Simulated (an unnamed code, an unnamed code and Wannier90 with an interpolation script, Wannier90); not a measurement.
# BAs (F-43m): quasiparticle bands by Wannier interpolation, part 2 of 3

G0W0 gives levels on a mesh alone; what do the bands of BAs (F-43m) look like between the points?

unnamed code; LDA, Wannier functions and G0W0, plane waves, PAW. Known limits of the many-body steps: not at the basis limit; no spin-orbit coupling.

So far. Step 2 (LDA bands): The gap is indirect, with the least direct gap 2.12 eV higher.

### Step 4. Wannier functions by Wannier90 (As:4p B:2s B:2p) on 16×16×16

Localised functions give a small Hamiltonian that interpolates between mesh points at no cost.

This step: maximally localised Wannier functions from the overlaps of LDA states (plane waves, PAW).

File w.win:

```
num_iter = 1200
conv_tol = 1.0e-8
conv_window = 5
dis_num_iter = 4000
dis_conv_tol = 1.0e-8
dis_mix_ratio = 0.7
write_hr = true
use_ws_distance = false
num_print_cycles = 50
! dft wannier90 interface
! projections by site (counted from 0) and shell: 1 4P, 0 2S, 0 2P
! states of the run's bands (counted from 1): 1-16
num_bands = 16
num_wann  = 7
dis_win_min = 1.95
dis_win_max = 23.09
dis_froz_min = 1.95
dis_froz_max = 14.97
guiding_centres = true

begin unit_cell_cart
Ang
                      0.0                   2.3885                   2.3885
                   2.3885                      0.0                   2.3885
                   2.3885                   2.3885                      0.0
end unit_cell_cart

begin atoms_frac
B                        0.0                      0.0                      0.0
As                      0.75                     0.75                     0.75
end atoms_frac

mp_grid = 16 16 16

[... the mesh's points ...]
```

Launch:

```
> OMP_NUM_THREADS=1 mpirun -n 8 wannier90.x w > wannier90.x.log
```

Log:

```text
TEM
                                    ------

                              Lattice Vectors (Ang)
                    a_1     0.000000   2.388500   2.388500
                    a_2     2.388500   0.000000   2.388500
                    a_3     2.388500   2.388500   0.000000

                   Unit Cell Volume:      27.25246  (Ang^3)

                        Reciprocal-Space Vectors (Ang^-1)
                    b_1    -1.315299   1.315299   1.315299
                    b_2     1.315299  -1.315299   1.315299
                    b_3     1.315299   1.315299  -1.315299

 *----------------------------------------------------------------------------*
 |   Site       Fractional Coordinate          Cartesian Coordinate (Ang)     |
 +----------------------------------------------------------------------------+
 | b    1   0.00000   0.00000   0.00000   |    0.00000   0.00000   0.00000    |
 | as   1   0.75000   0.75000   0.75000   |    3.58275   3.58275   3.58275    |
 *----------------------------------------------------------------------------*
                                ------------
                                K-POINT GRID
                                ------------

             Grid size = 16 x 16 x 16      Total points = 4096

 *---------------------------------- MAIN ------------------------------------*
 |  Number of Wannier Functions               :                 7             |
 |  Number of Objective Wannier Functions     :                 7             |
 |  Number of input Bloch states              :                16             |
 |  Output verbosity (1=low, 5=high)          :                 1             |
 |  Timing Level (1=low, 5=high)              :                 1             |
 |  Optimisation (0=memory, 3=speed)          :                 3             |
 |  Length Unit                               :               Ang             |
 |  Post-processing setup (write *.nnkp)      :                 F             |
 |  Using Gamma-only branch of algorithms     :                 F             |
 *----------------------------------------------------------------------------*
 *------------------------------- WANNIERISE ---------------------------------*
 |  Total number of iterations                :              1200             |
 |  Number of CG steps before reset           :                 5             |
 |  Trial step length for line search         :             2.000             |
 |  Convergence tolerence                     :         0.100E-07             |
 |  Convergence window                        :                 5             |
 |  Iterations between writing output         :                50             |
 |  Iterations between backing up to disk     :               100             |
 |  Write r^2_nm to file                      :                 F             |
 |  Write xyz WF centres to file              :                 F             |
 |  Write on-site energies <0n|H|0n> to file  :                 F             |
 |  Use guiding centre to control phases      :                 T             |
 |  Use phases for initial projections        :                 F             |
 |  Iterations before starting guiding centres:                 0             |
 |  Iterations between using guiding centres  :                 1             |
 *----------------------------------------------------------------------------*
 *------------------------------- DISENTANGLE --------------------------------*
 |  Using band disentanglement                :                 T             |
 |  Total number of iterations                :              4000             |
 |  Mixing ratio                              :             0.700             |
 |  Convergence tolerence                     :         1.000E-08             |
 |  Convergence window                        :                 3             |
 *----------------------------------------------------------------------------*
 *-------------------------------- PLOTTING ----------------------------------*
 |  Plotting Hamiltonian in WF basis          :                 T             |
 *----------------------------------------------------------------------------*

 *---------------------------------- K-MESH ----------------------------------*
 +----------------------------------------------------------------------------+
 |                    Distance to Nearest-Neighbour Shells                    |
 |                    ------------------------------------                    |
 |          Shell             Distance (Ang^-1)          Multiplicity         |
 |          -----             -----------------          ------------         |
 |             1                   0.142385                      8            |
 |             2                   0.164412                      6            |
 |             3                   0.232514                     12            |
 |             4                   0.272647                     24            |
 |             5                   0.284771                      8            |
 |             6                   0.328825                      6            |
 |             7                   0.358329                     24            |
 |             8                   0.367637                     24            |
[...]
Number of target bands to extract:    7

                   Unitarised projection of Wannier functions
                   ------------------------------------------
   A_mn = <psi_m|g_n> --> S = A.A^+ --> U = S^-1/2.A
   In dis_project... done
   Using an inner window (linner = T)
   In dis_proj_froz... done

                   Extraction of optimally-connected subspace
                   ------------------------------------------
 +---------------------------------------------------------------------+<-- DIS
 |  Iter     Omega_I(i-1)      Omega_I(i)      Delta (frac.)           |<-- DIS
 +---------------------------------------------------------------------+<-- DIS
       1      18.35770124      16.70988565       9.861E-02              <-- DIS
       2      16.90602548      16.04618651       5.359E-02              <-- DIS
       3      16.18291383      15.63759300       3.487E-02              <-- DIS
      50      14.51275021      14.51279224      -2.897E-06              <-- DIS
     100      14.51230364      14.51231054      -4.755E-07              <-- DIS
     150      14.51230326      14.51230444      -8.104E-08              <-- DIS
     200      14.51230414      14.51230432      -1.207E-08              <-- DIS

             <<<      Delta < 1.000E-08  over  3 iterations     >>>
             <<< Disentanglement convergence criteria satisfied >>>

        Final Omega_I    14.51230432 (Ang^2)

 +----------------------------------------------------------------------------+

 Writing checkpoint file w.chk... done

 *------------------------------- WANNIERISE ---------------------------------*
 +--------------------------------------------------------------------+<-- CONV
 | Iter  Delta Spread     RMS Gradient      Spread (Ang^2)      Time  |<-- CONV
 +--------------------------------------------------------------------+<-- CONV

 ------------------------------------------------------------------------------
 Initial State
  WF centre and spread    1  (  3.582750,  3.582750,  3.582750 )     2.77685100
  WF centre and spread    2  (  3.582750,  3.582750,  3.582750 )     2.77685100
  WF centre and spread    3  (  3.582750,  3.582750,  3.582750 )     2.77685100
  WF centre and spread    4  (  0.000000, -0.000000, -0.000000 )     3.54247742
  WF centre and spread    5  (  0.000000,  0.000000,  0.000000 )     2.64021709
  WF centre and spread    6  ( -0.000000, -0.000000, -0.000000 )     2.64021709
  WF centre and spread    7  ( -0.000000,  0.000000, -0.000000 )     2.64021709
  Sum of centres and spreads ( 10.748250, 10.748250, 10.748250 )    19.79368169

      0     0.198E+02     0.0000000000       19.7936816880       3.40  <-- CONV
        O_D=      0.1301545 O_OD=      5.1512228 O_TOT=     19.7936817 <-- SPRD
 ------------------------------------------------------------------------------
 Cycle:      1
  WF centre and spread    1  (  3.582750,  3.582750,  3.582750 )     2.76667010
  WF centre and spread    2  (  3.582750,  3.582750,  3.582750 )     2.76667010
  WF centre and spread    3  (  3.582750,  3.582750,  3.582750 )     2.76667010
[...]
Sum of centres and spreads ( 10.748250, 10.748250, 10.748250 )    19.58801245

      1    -0.206E+00     0.1489531474       19.5880124548       3.45  <-- CONV
        O_D=      0.1156212 O_OD=      4.9600869 O_TOT=     19.5880125 <-- SPRD
 Delta: O_D= -0.1453329E-01 O_OD= -0.1911359E+00 O_TOT= -0.2056692E+00 <-- DLTA
 ------------------------------------------------------------------------------
 Cycle:     50
[...]
Sum of centres and spreads ( 10.748250, 10.748250, 10.748250 )    18.77179484

     50    -0.367E-04     0.0022525910       18.7717948401       5.35  <-- CONV
        O_D=      0.1700733 O_OD=      4.0894172 O_TOT=     18.7717948 <-- SPRD
 Delta: O_D=  0.6366872E-04 O_OD= -0.1003206E-03 O_TOT= -0.3665188E-04 <-- DLTA
 ------------------------------------------------------------------------------
 Cycle:    100
[...]
Sum of centres and spreads ( 10.748250, 10.748250, 10.748250 )    18.77156167

    100    -0.139E-07     0.0001204494       18.7715616722       7.22  <-- CONV
        O_D=      0.1717568 O_OD=      4.0875006 O_TOT=     18.7715617 <-- SPRD
 Delta: O_D=  0.2991820E-06 O_OD= -0.3130829E-06 O_TOT= -0.1390084E-07 <-- DLTA
 ------------------------------------------------------------------------------

             <<<     Delta < 1.000E-08  over  5 iterations     >>>
             <<< Wannierisation convergence criteria satisfied >>>

 Final State
[...]
WF centre and spread    3  (  3.582750,  3.582750,  3.582750 )     2.71677309
  WF centre and spread    4  (  0.000000, -0.000000, -0.000000 )     2.86621291
  WF centre and spread    5  (  0.000000,  0.000000,  0.000000 )     2.58500974
  WF centre and spread    6  ( -0.000000, -0.000000, -0.000000 )     2.58500974
  WF centre and spread    7  ( -0.000000,  0.000000, -0.000000 )     2.58500974
  Sum of centres and spreads ( 10.748250, 10.748250, 10.748250 )    18.77156139

         Spreads (Ang^2)       Omega I      =    14.512304317
        ================       Omega D      =     0.171776657
                               Omega OD     =     4.087480418
    Final Spread (Ang^2)       Omega Total  =    18.771561393
 ------------------------------------------------------------------------------

 Writing checkpoint file w.chk... done

 *---------------------------------------------------------------------------*
 |                               PLOTTING                                    |
 *---------------------------------------------------------------------------*

 All done: wannier90 exiting
```

Hardware: 8 MPI ranks of Arm Neoverse V2, shared host.

Numbers from this step:

```yaml
gauge_invariant_spread: 14.51 Å²
diagonal_spread: 0.1718 Å²
off_diagonal_spread: 4.087 Å²
total_spread: 18.77 Å²
disentanglement_steps: 207
r_m_s_interpolation_error: 0.004680 eV
r_m_s_error_near_the_gap: 0.006616 eV
```

Near the gap the model misses directly solved bands by 6.6 meV r.m.s. and by 45 meV at most in the window tested. This tests the starting bands, not the corrections carried with them.

Wannier functions, by row:

| function | x (Å) | y (Å) | z (Å) | spread (Å²) | nearest atom | distance (Å) |
| --- | --- | --- | --- | --- | --- | --- |
| 1 | 3.583 | 3.583 | 3.583 | 2.717 | As2 | 0 |
| 2 | 3.583 | 3.583 | 3.583 | 2.717 | As2 | 0 |
| 3 | 3.583 | 3.583 | 3.583 | 2.717 | As2 | 0 |
| 4 | 0 | 0 | 0 | 2.866 | B1 | 0 |
| 5 | 0 | 0 | 0 | 2.585 | B1 | 0 |
| 6 | 0 | 0 | 0 | 2.585 | B1 | 0 |
| 7 | 0 | 0 | 0 | 2.585 | B1 | 0 |

Frozen up to 4.13 eV; above it the model need not follow the bands. The electronic bands at the labelled points (eV, zero at the valence-band top):

| point | band 7 | band 8 | band 9 | band 10 | band 11 | band 12 | band 13 |
| --- | --- | --- | --- | --- | --- | --- | --- |
| Γ | 0.00 | 0.00 | 0.00 | 3.25 | 3.25 | 3.25 | 4.74 |
| halfway | -4.07 | -2.70 | -2.70 | 1.61 | 4.55 | 7.34 | 7.34 |
| X | -8.41 | -4.07 | -4.07 | 1.34 | 1.43 | 11.25 | 11.25 |
| halfway | -8.30 | -4.91 | -3.92 | 1.54 | 2.74 | 10.60 | 10.72 |
| U | -8.03 | -5.96 | -3.48 | 1.99 | 5.67 | 9.15 | 9.85 |
| jump to K | -8.03 | -5.96 | -3.48 | 1.99 | 5.67 | 9.15 | 9.85 |
| halfway | -5.11 | -3.78 | -1.13 | 3.94 | 4.88 | 5.73 | 6.91 |
| Γ | 0.00 | 0.00 | 0.00 | 3.25 | 3.25 | 3.25 | 4.74 |
| halfway | -4.92 | -1.15 | -1.15 | 3.03 | 4.63 | 4.63 | 7.83 |
| L | -8.74 | -1.81 | -1.81 | 2.67 | 4.76 | 4.76 | 8.72 |
| halfway | -8.23 | -4.54 | -3.07 | 3.92 | 4.81 | 7.42 | 8.99 |
| W | -7.92 | -5.50 | -5.20 | 5.20 | 5.85 | 7.05 | 8.29 |
| halfway | -8.20 | -4.81 | -4.70 | 2.87 | 2.91 | 9.63 | 9.87 |
| X | -8.41 | -4.07 | -4.07 | 1.34 | 1.43 | 11.25 | 11.25 |

The same for Kohn-Sham, solved directly:

| point | band 7 | band 8 | band 9 | band 10 | band 11 | band 12 | band 13 |
| --- | --- | --- | --- | --- | --- | --- | --- |
| Γ | 0.00 | 0.00 | 0.00 | 3.25 | 3.25 | 3.25 | 4.65 |
| X | -8.41 | -4.07 | -4.07 | 1.34 | 1.43 | 11.25 | 11.25 |
| U | -8.03 | -5.96 | -3.48 | 1.99 | 5.48 | 9.15 | 9.66 |
| K | -8.03 | -5.96 | -3.48 | 1.99 | 5.48 | 9.15 | 9.66 |
| Γ | 0.00 | 0.00 | 0.00 | 3.25 | 3.25 | 3.25 | 4.65 |
| L | -8.74 | -1.81 | -1.81 | 2.67 | 4.76 | 4.76 | 8.72 |
| W | -7.92 | -5.50 | -5.20 | 5.20 | 5.85 | 6.71 | 7.05 |
| X | -8.41 | -4.07 | -4.07 | 1.34 | 1.43 | 11.25 | 11.25 |

The first set of electronic bands as a text plot (rows in eV, shown from -8.0 to 4.7 only):

```
    4.5 |+ +   +                 +++  ++   ++     ++++  +   +
    3.9 |               +      ++++++     +          +++    +
    3.4 |++     +            ++     ++++++++       ++        +
    2.9 | ++     +     +    +               +++++++
    2.3 |   +     ++       +                                  +
    1.8 |    +++    + + +++                                    +
    1.3 |       ++++++++                                        +
    0.8 |
    0.2 |*                           ***
   -0.3 | *                       ****  **
   -0.8 |  *                     *  *     **
   -1.4 |   *                  **   *    *  ***
   -1.9 |   ***              **   **           *****
   -2.4 |                   *             *        ***
   -3.0 |    ****          *     ***                * *
   -3.5 |        *       **                *           *
   -4.0 |      *  *******       **                   *  *      **
   -4.6 |                      *                      *       *
   -5.1 |       *      *     ** *           *          * *****
   -5.6 |               **  *                           ****
   -6.1 |        *        **   *             *
   -6.7 |                    **
   -7.2 |         **        *                 *
   -7.7 |                  *                   *        ****
         Γ           X  U|K            Γ         L        W     X
```

(Part 2 of 3 ends here.)

[Paths, hosts, dates, memory and timing lines, banners, echoed tables and standing remarks are left out of the program output.]

[Logs are printed without paths, hosts, clocks, repeated set-up lines and the standing remarks that a program may print on its own settings, such as how far it seeks lower states.]

[Runs of the session that timed out or met a known fault of the program may be left out.]

[Hosts, paths, dates, database ids (printed as entryN), source tags and the programs' standing remarks are cut or masked in the printed files.]
